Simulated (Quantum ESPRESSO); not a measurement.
# The (110) face of zinc-blende SiC (30-atom slab): surface electronic structure, part 4 of 5

Wanted: the bands by layer, the work function or ionisation potential, and valence spectra of the (110) face of zinc-blende SiC (30-atom slab).

Quantum ESPRESSO 7.5; DFT, PBEsol, plane waves, ultrasoft GBRV pseudopotentials, scalar-relativistic.

So far, gap on the k-mesh (eV): step 3 (self-consistent run) 0.277.

**5. Projected DOS and spectra (continued)**

Shapes are the site's partial DOS without matrix elements, which overweights lines from ligand s bands. Intensity against emission energy less the core level's binding energy, zero at the valence-band maximum; read off at these points; 7 of 9 lines; values in % of the unpolarised maximum:

| emission energy less the core level's binding energy (eV) | C K | C K, E along x | C K, E along y | C K, E along z | Si K-beta | Si K-beta, E along x | Si K-beta, E along y |
| --- | --- | --- | --- | --- | --- | --- | --- |
| -16.00 | 0.611 | 0.605 | 0.597 | 0.632 | 5.53 | 5.70 | 5.54 |
| -15.50 | 1.17 | 1.15 | 1.14 | 1.22 | 10.1 | 10.4 | 10.2 |
| -15.00 | 1.85 | 1.82 | 1.81 | 1.93 | 15.2 | 15.7 | 15.3 |
| -14.50 | 2.62 | 2.57 | 2.58 | 2.71 | 20.9 | 21.7 | 21.1 |
| -14.00 | 3.41 | 3.39 | 3.36 | 3.49 | 26.7 | 28.0 | 27.0 |
| -13.50 | 4.11 | 4.10 | 4.03 | 4.20 | 32.6 | 34.2 | 32.8 |
| -13.00 | 4.77 | 4.75 | 4.75 | 4.81 | 39.1 | 41.0 | 39.6 |
| -12.50 | 5.26 | 5.30 | 5.19 | 5.28 | 45.8 | 48.4 | 46.0 |
| -12.00 | 5.24 | 5.25 | 5.14 | 5.35 | 50.9 | 53.9 | 51.0 |
| -11.50 | 4.73 | 4.66 | 4.73 | 4.79 | 52.4 | 55.8 | 52.8 |
| -11.00 | 3.68 | 3.67 | 3.59 | 3.80 | 46.3 | 50.4 | 46.0 |
| -10.50 | 2.76 | 2.82 | 2.62 | 2.84 | 32.6 | 36.2 | 31.8 |
| -10.00 | 2.78 | 2.97 | 2.73 | 2.63 | 20.3 | 22.5 | 19.7 |
| -9.50 | 4.55 | 5.07 | 4.58 | 3.99 | 16.2 | 17.8 | 15.8 |
| -9.00 | 10.2 | 11.4 | 10.4 | 8.85 | 19.8 | 21.6 | 19.3 |
| -8.50 | 22.2 | 24.3 | 22.7 | 19.7 | 28.4 | 30.3 | 27.7 |
| -8.00 | 38.5 | 41.1 | 38.7 | 35.6 | 37.1 | 38.1 | 36.3 |
| -7.50 | 46.1 | 48.7 | 46.9 | 42.6 | 41.2 | 41.2 | 40.7 |
| -7.00 | 38.0 | 40.4 | 38.0 | 35.6 | 40.1 | 40.1 | 39.8 |
| -6.50 | 31.7 | 33.7 | 30.7 | 30.7 | 41.3 | 41.3 | 41.2 |
| -6.00 | 37.2 | 39.6 | 37.1 | 35.0 | 50.7 | 51.0 | 51.1 |
| -5.50 | 46.3 | 48.0 | 46.4 | 44.6 | 62.9 | 62.5 | 63.8 |
| -5.00 | 53.3 | 54.3 | 53.8 | 51.7 | 72.6 | 72.1 | 73.3 |
| -4.50 | 61.4 | 65.3 | 60.0 | 58.8 | 81.9 | 82.8 | 81.8 |
| -4.00 | 74.3 | 78.4 | 73.0 | 71.4 | 92.6 | 92.7 | 93.5 |
| -3.50 | 86.1 | 87.7 | 86.1 | 84.6 | 99.6 | 98.7 | 100 |
| -3.00 | 93.2 | 95.1 | 91.3 | 93.2 | 98.6 | 97.6 | 97.6 |
| -2.50 | 99.9 | 101 | 98.2 | 100 | 91.1 | 90.5 | 89.2 |
| -2.41 | 99.9 | 101 | 98.2 | 100 | 88.7 | 88.1 | 86.7 |
| -2.00 | 95.1 | 96.2 | 93.3 | 95.7 | 74.2 | 73.3 | 72.6 |
| -1.50 | 76.3 | 80.6 | 75.6 | 72.6 | 51.6 | 51.4 | 50.8 |
| -1.00 | 50.3 | 48.3 | 53.5 | 49.0 | 31.0 | 30.5 | 29.6 |
| -0.50 | 41.4 | 23.4 | 49.2 | 51.6 | 19.2 | 17.8 | 17.1 |
| 0.00 | 23.9 | 8.23 | 28.0 | 35.4 | 11.1 | 10.2 | 9.70 |
| 0.50 | 5.52 | 2.52 | 5.93 | 8.11 | 5.83 | 5.59 | 5.31 |
| 1.00 | 1.65 | 1.34 | 1.72 | 1.89 | 3.67 | 3.59 | 3.49 |

Window up to 5.2 eV. Shell moments, by row:

| element | shell | occupied states an atom | centre of occupied part (eV) | rms width of occupied part (eV) | centre up to the window's top (eV) | rms width up to the window's top (eV) |
| --- | --- | --- | --- | --- | --- | --- |
| C | 2s | 1.173 | -10.68 | 3.371 | -8.568 | 5.946 |
| C | 2p | 3.832 | -4.167 | 2.743 | -3.484 | 3.458 |
| Si | 3s | 0.8686 | -9.339 | 3.726 | -7.025 | 6.122 |
| Si | 3p | 2.047 | -6.584 | 4.084 | -3.825 | 5.716 |

Shapes are the site's partial DOS without matrix elements, which overweights lines from ligand s bands. Emission peaks, by row:

| line | energy (eV) | height (%) |
| --- | --- | --- |
| C K | -7.534 | 46.19 |
| C K | -2.484 | 100 |
| C K, E along x | -7.534 | 48.85 |
| C K, E along x | -2.484 | 101.5 |
| C K, E along y | -7.534 | 46.96 |
| C K, E along y | -2.484 | 98.27 |
| C K, E along z | -7.534 | 42.77 |
| C K, E along z | -2.434 | 100.4 |
| C K, E along z | -0.4341 | 51.88 |
| Si K-beta | -11.58 | 52.55 |
| Si K-beta | -7.434 | 41.3 |
| Si K-beta | -3.334 | 100 |
| Si K-beta, E along x | -11.58 | 55.88 |
| Si K-beta, E along x | -7.434 | 41.3 |
| Si K-beta, E along x | -3.384 | 99 |
| Si K-beta, E along y | -11.58 | 52.98 |
| Si K-beta, E along y | -7.384 | 40.83 |
| Si K-beta, E along y | -3.434 | 100.3 |
| Si K-beta, E along z | -11.68 | 48.84 |
| Si K-beta, E along z | -7.434 | 41.81 |
| Si K-beta, E along z | -3.234 | 101.1 |
| Si L2,3 | -12.38 | 52.89 |
| Si L2,3 | -7.584 | 100 |

Table of broadened DOS, unweighted empty DOS by E, zero at the valence-band maximum; read off at these points:

| E (eV) | broadened DOS, unweighted empty DOS (states/eV/cell) |
| --- | --- |
| -0.96 | 0 |
| -0.76 | 0 |
| -0.66 | 2.2e-5 |
| -0.46 | 6.3e-4 |
| -0.36 | 0.00248 |
| -0.16 | 0.0214 |
| -0.06 | 0.0473 |
| 0.04 | 0.0876 |
| 0.14 | 0.139 |
| 0.24 | 0.194 |
| 0.44 | 0.311 |
| 0.54 | 0.380 |
| 0.74 | 0.556 |
| 0.84 | 0.689 |
| 1.04 | 1.14 |
| 1.14 | 1.46 |
| 1.34 | 2.09 |
| 1.44 | 2.36 |
| 1.64 | 2.89 |
| 1.74 | 3.22 |
| 1.94 | 4.20 |
| 2.04 | 4.76 |
| 2.24 | 5.27 |
| 2.34 | 5.04 |
| 2.54 | 4.14 |
| 2.64 | 3.96 |
| 2.84 | 4.68 |
| 2.94 | 5.31 |
| 3.14 | 6.15 |
| 3.24 | 6.34 |
| 3.44 | 6.69 |
| 3.54 | 6.87 |
| 3.74 | 7.12 |
| 3.84 | 7.26 |
| 4.04 | 7.97 |
| 4.14 | 8.63 |
| 4.34 | 10.2 |
| 4.44 | 10.8 |
| 4.64 | 11.6 |

Recipe: projected DOS times atomic cross section and asymmetry factor (linear light, 30° from the polarisation), occupied states only, a Lorentzian width of 0.2 eV growing by 0.05 eV per eV of binding energy, and a resolution of 0.1 eV. Each atom is damped by exp[−depth/(λ cos θ)], θ = 45° from the normal, λ from the universal curve. Curves are cut 10 eV under the photon energy, above any shell that the free atom's threshold puts out of reach, or at the lower edge of the window: 11.2 eV at 21.2 eV, 16.2 eV at 100 eV, 16.2 eV at 1253.6 eV, 16.2 eV at 1486.7 eV and 16.2 eV at 5950 eV. Matrix elements of the solid and inelastic losses aren't modelled, nor non-dipole terms, which matter above 3 keV.

How the area divides among the shells (%):

| shell | 21.2 eV | 100 eV | 1253.6 eV | 1486.7 eV | 5950 eV |
| --- | --- | --- | --- | --- | --- |
| C 2s | 3.2 | 32.2 | 38.2 | 37.4 | 28.1 |
| C 2p | 94.4 | 39.4 | 2.6 | 2.1 | 0.4 |
| Si 3s | 0.7 | 9.8 | 44.1 | 47.1 | 67.4 |
| Si 3p | 1.7 | 18.6 | 15.0 | 13.4 | 4.1 |

**6. Bands by layer**

The bands are solved at chosen points on the fixed potential, and their plane-wave coefficients give each state's share by layer.

File bands.in:

```
&control
  calculation = 'bands'
  prefix = 'pes'
  outdir = './tmp'
  pseudo_dir = './pp'
  verbosity = 'high'
/
&system
  ibrav = 0
  nat = 30
  ntyp = 2
  ecutwfc = 40.0
  ecutrho = 200.0
  occupations = 'smearing'
  nbnd = 82
  smearing = 'fd'
  degauss = 0.00147
/
&electrons
  conv_thr = 1.8e-07
  mixing_beta = 0.3
  electron_maxstep = 120
  mixing_mode = 'local-TF'
  diago_full_acc = .true.
/
ATOMIC_SPECIES
C 12.0110 c_pbesol_v1.2.uspp.F.UPF
Si 28.0850 si_pbesol_v1.uspp.F.UPF
CELL_PARAMETERS angstrom
 3.082985360 0.000000000 0.000000000
 0.000000000 4.360001050 0.000000000
 0.000000000 0.000000000 35.880896550
ATOMIC_POSITIONS crystal
C 0.500000000 0.236332440 0.801216770
Si 0.000000000 0.041088040 0.794420190
Si 0.500000000 0.491801810 0.759810630
C 0.000000000 0.737605310 0.758691860
Si 0.000000000 -0.001997990 0.714593660
C 0.500000000 0.248790770 0.715014390
Si 0.500000000 0.498289100 0.671998670
C 0.000000000 0.748104130 0.671730400
Si 0.000000000 0.000299960 0.628815760
C 0.500000000 0.249904110 0.628861960
Si 0.500000000 0.500000000 0.585922750
C 0.000000000 0.750000000 0.585922750
Si 0.000000000 0.000000000 0.542961380
C 0.500000000 0.250000000 0.542961380
Si 0.500000000 0.500000000 0.500000000
C 0.000000000 0.750000000 0.500000000
Si 0.000000000 0.000000000 0.457038620
C 0.500000000 0.250000000 0.457038620
Si 0.500000000 0.500000000 0.414077250
C 0.000000000 0.750000000 0.414077250
Si 0.000000000 0.000299960 0.371184240
C 0.500000000 0.249904110 0.371138040
Si 0.500000000 0.498289100 0.328001330
C 0.000000000 0.748104130 0.328269600
Si 0.000000000 -0.001997990 0.285406340
C 0.500000000 0.248790770 0.284985610
Si 0.500000000 0.491801810 0.240189370
C 0.000000000 0.737605310 0.241308140
Si 0.000000000 0.041088040 0.205579810
C 0.500000000 0.236332440 0.198783230
K_POINTS crystal
36
 0.50000000 0.00000000 0.00000000 1
 0.45000000 0.00000000 0.00000000 1
 0.40000000 0.00000000 0.00000000 1
 0.35000000 0.00000000 0.00000000 1
 0.30000000 0.00000000 0.00000000 1
 0.25000000 0.00000000 0.00000000 1
 ! [... 28 more points ...]
 0.50000000 0.12500000 0.00000000 1
 0.50000000 0.06250000 0.00000000 1
```

Command:

```
$ OMP_NUM_THREADS=1 mpirun -n 4 pw.x -nk 4 -in bands.in > bands.out
```

Log:

```text
[banner, memory and clock lines left out]
Program PWSCF v.7.5 starts

          URL

     Atomic positions and unit cell read from directory:
     ./tmp/pes.save/

     Message from routine setup:
     using ibrav=0 with symmetry is DISCOURAGED, use correct ibrav instead

     G-vector sticks info

     bravais-lattice index     =            0
     lattice parameter (alat)  =       5.8260  a.u.
     unit-cell volume          =    3254.7523 (a.u.)^3
     number of atoms/cell      =           30
     number of atomic types    =            2
     number of electrons       =       120.00
     number of Kohn-Sham states=           82
     kinetic-energy cutoff     =      40.0000  Ry
     charge density cutoff     =     200.0000  Ry
     Exchange-correlation= SLA  PW   PSX  PSC
                           (   1   4  10   8   0   0   0)

     celldm(1)=   5.825998  celldm(2)=   0.000000  celldm(3)=   0.000000
     celldm(4)=   0.000000  celldm(5)=   0.000000  celldm(6)=   0.000000

     crystal axes: (cart. coord. in units of alat)
               a(1) = (   1.000000   0.000000   0.000000 )
               a(2) = (   0.000000   1.414214   0.000000 )
               a(3) = (   0.000000   0.000000  11.638361 )

     reciprocal axes: (cart. coord. in units 2 pi/alat)
               b(1) = (  1.000000  0.000000  0.000000 )
               b(2) = (  0.000000  0.707107  0.000000 )
               b(3) = (  0.000000  0.000000  0.085923 )

     PseudoPot. # 1 for C  read from file:
     ./pp/c_pbesol_v1.2.uspp.F.UPF
     Pseudo is Ultrasoft + core correction, Zval =  4.0
     Generated by new atomic code, or converted to UPF format
     Using radial grid of  721 points,  4 beta functions with:
                l(1) =   0
                l(2) =   0
                l(3) =   1
                l(4) =   1
     Q(r) pseudized with  8 coefficients,  rinner =    1.100   1.100   1.100

     PseudoPot. # 2 for Si read from file:
     ./pp/si_pbesol_v1.uspp.F.UPF
     Pseudo is Ultrasoft + core correction, Zval =  4.0
     Generated by new atomic code, or converted to UPF format
     Using radial grid of  899 points,  6 beta functions with:
                l(1) =   0
                l(2) =   0
                l(3) =   1
                l(4) =   1
                l(5) =   2
                l(6) =   2
     Q(r) pseudized with  8 coefficients,  rinner =    0.900   0.900   0.900
                                                       0.900   0.900

     atomic species   valence    mass     pseudopotential
     C                 4.00    12.01100     C ( 1.00)
     Si                4.00    28.08500     Si( 1.00)

      4 Sym. Ops. (no inversion) found

                                    s                        frac. trans.

      isym =  1     identity

 cryst.   s( 1) = (     1          0          0      )
                  (     0          1          0      )
                  (     0          0          1      )

 cart.    s( 1) = (  1.0000000  0.0000000  0.0000000 )
                  (  0.0000000  1.0000000  0.0000000 )
                  (  0.0000000  0.0000000  1.0000000 )

      isym =  2     180 deg rotation - cart. axis [0,1,0]

 cryst.   s( 2) = (    -1          0          0      )
                  (     0          1          0      )
                  (     0          0         -1      )

 cart.    s( 2) = ( -1.0000000  0.0000000  0.0000000 )
[...]
isym =  3     inv. 180 deg rotation - cart. axis [0,0,1]

 cryst.   s( 3) = (     1          0          0      )
[...]
cart.    s( 3) = (  1.0000000  0.0000000  0.0000000 )
[...]
isym =  4     inv. 180 deg rotation - cart. axis [1,0,0]

 cryst.   s( 4) = (    -1          0          0      )
[...]
(     0          0          1      )

 cart.    s( 4) = ( -1.0000000  0.0000000  0.0000000 )
                  (  0.0000000  1.0000000  0.0000000 )
                  (  0.0000000  0.0000000  1.0000000 )

   Cartesian axes

[...]
26        C      tau(  26) = (  0.5000000  0.2487908  0.2849856  )
        27        Si     tau(  27) = (  0.5000000  0.4918018  0.2401894  )
        28        C      tau(  28) = (  0.0000000  0.7376053  0.2413081  )
        29        Si     tau(  29) = (  0.0000000  0.0410880  0.2055798  )
        30        C      tau(  30) = (  0.5000000  0.2363324  0.1987832  )

     number of k points=    36  Fermi-Dirac smearing, width (Ry)=  0.0015
                       cart. coord. in units 2pi/alat
        k(    1) = (   0.5000000   0.0000000   0.0000000), wk =   0.0555556
        k(    2) = (   0.4500000   0.0000000   0.0000000), wk =   0.0555556
        k(    3) = (   0.4000000   0.0000000   0.0000000), wk =   0.0555556
        k(    4) = (   0.3500000   0.0000000   0.0000000), wk =   0.0555556
        k(    5) = (   0.3000000   0.0000000   0.0000000), wk =   0.0555556
        k(    6) = (   0.2500000   0.0000000   0.0000000), wk =   0.0555556
[...]
cryst. coord.
[...]
k(   34) = (   0.5000000   0.1875000   0.0000000), wk =   0.0555556
        k(   35) = (   0.5000000   0.1250000   0.0000000), wk =   0.0555556
        k(   36) = (   0.5000000   0.0625000   0.0000000), wk =   0.0555556

     Dense  grid:   155419 G-vectors     FFT dimensions: (  27,  40, 320)

     Smooth grid:   111391 G-vectors     FFT dimensions: (  24,  36, 288)

     Dynamical RAM for                 wfc:      17.40 MB

     Dynamical RAM for     wfc (w. buffer):      17.40 MB

     Dynamical RAM for           str. fact:       4.74 MB

     Dynamical RAM for           local pot:       0.00 MB

     Dynamical RAM for          nlocal pot:      82.75 MB

     Dynamical RAM for                qrad:       2.27 MB

     Dynamical RAM for          rho,v,vnew:      15.02 MB

     Dynamical RAM for           G-vectors:       9.74 MB

     Dynamical RAM for          h,s,v(r/c):       1.23 MB

     Dynamical RAM for          <psi|beta>:       0.49 MB

     Dynamical RAM for                 psi:      34.80 MB

     Dynamical RAM for                hpsi:      34.80 MB

     Dynamical RAM for                spsi:      34.80 MB

     Dynamical RAM for      wfcinit/wfcrot:      34.95 MB

     Dynamical RAM for           addusdens:     120.94 MB

     The potential is recalculated from file :
     ./tmp/pes.save/charge-density

     negative rho (up, down):  1.301E-03 0.000E+00
     Starting wfcs are  120 randomized atomic wfcs

     Band Structure Calculation
     Davidson diagonalization with overlap

     Computing kpt #:     1  of     9 on this pool

     Computing kpt #:     2  of     9 on this pool

     Computing kpt #:     3  of     9 on this pool

     Computing kpt #:     4  of     9 on this pool

     Computing kpt #:     5  of     9 on this pool

     Computing kpt #:     6  of     9 on this pool

     Computing kpt #:     7  of     9 on this pool

     Computing kpt #:     8  of     9 on this pool

     Computing kpt #:     9  of     9 on this pool

     ethr =  1.50E-10,  avg # of iterations = 66.8

     End of band structure calculation

          k = 0.5000 0.0000 0.0000 ( 13980 PWs)   bands (ev):

    -8.4754  -8.4442  -8.3531  -8.2668  -8.1427  -8.0219  -7.8500  -7.7259
    -7.4805  -7.3597  -7.0615  -6.9194  -6.6710  -6.4107  -6.3073  -3.8610
    -3.7152  -3.5177  -3.1729  -3.0624  -2.6566  -2.6261  -2.3642  -2.2411
    -2.1911  -2.1128  -2.0980  -2.0953  -2.0191  -2.0146  -0.5617  -0.5379
    -0.4602  -0.3879  -0.2987  -0.1806  -0.0823   0.0796   0.1536   0.3501
     0.3783   0.5140   0.5240   0.5578   0.5640   0.5736   0.5803   0.6157
[...]
9.8019   9.9930

          k = 0.4500 0.0000 0.0000 ( 13968 PWs)   bands (ev):

[...]
9.7805  10.0879

          k = 0.4000 0.0000 0.0000 ( 13964 PWs)   bands (ev):

[...]
9.9672  10.0264

          k = 0.3500 0.0000 0.0000 ( 13968 PWs)   bands (ev):

[...]
10.0200  10.1147

          k = 0.3000 0.0000 0.0000 ( 13906 PWs)   bands (ev):

[...]
10.2810  10.3619

          k = 0.2500 0.0000 0.0000 ( 13906 PWs)   bands (ev):

[...]
k = 0.5000 0.1326 0.0000 ( 13964 PWs)   bands (ev):

[...]
10.1268  10.3789

          k = 0.5000 0.0884 0.0000 ( 13940 PWs)   bands (ev):

[...]
10.0009  10.0099

          k = 0.5000 0.0442 0.0000 ( 13966 PWs)   bands (ev):

[...]
2.4062   2.4148   4.0759   4.0867   4.7253   4.7500   5.4269   5.5629
     5.9180   6.2298   6.6146   7.0225   7.4595   7.8255   8.3315   8.3613
     8.3667   8.4914   8.8826   8.9045   9.1319   9.1677   9.5296   9.5574
     9.8437  10.0158

     XML data file, pseudopotentials, collected wavefunctions

                                        0.00s GPU  (     550 calls)
```

The job ended after 7.3 min (4 MPI ranks of Arm Neoverse V1, shared host).

A(k,E), total over k along the path and E. Zero: valence-band maximum.

Ten even steps from '0' (0.4 eV⁻¹) to '9' (17.4 eV⁻¹), each cell a mean:
```
1112232233223444322223222211111122211
2222221232112223444445543334432123322
2333222321111111123222123444342111222
2222223111111111112210000000014211122
1111221122111111110000000000000321111
1111221111111111110000000000000022111
1111100001111111000000001110000002111
1111000001111000000000000000000100111
1110000000000000000000000000000001111
1000000000110000000000001111111110111
1111111124444321111111000000000000011
0001111244334565322211111000000000000
1111113433333346899977655444433211111
2221334322222334579863344333334432222
2335444323333344531354223332223354332
6664443334444333211125411232222345566
5644433342222221111121431123333334765
4225433422122210111122133112333333334
1243334322222101111112212322222210001
2222221122211011100001331111000000012
4311111111100121111111143100000001354
2233322111112211111111115432111236522
```
Columns: k along the path (Å⁻¹) from 0 to 3.48 (not evenly spaced); rows upwards: E (eV) from -7.56 to 5.84.

[end of part 4 of 5]

[Logs are printed without paths, hosts, clocks, repeated set-up lines and the standing remarks that a program may print on its own settings, such as how far it seeks lower states.]

[Hosts, paths, dates, database ids (printed as entryN), source tags and the programs' standing remarks are cut or masked in the printed files.]

[Maps of the electrostatic potential energy from the unnamed code leave out the sawtooth potential of an applied field or a dipole correction, so their vacuum need not be flat; work functions include it.]
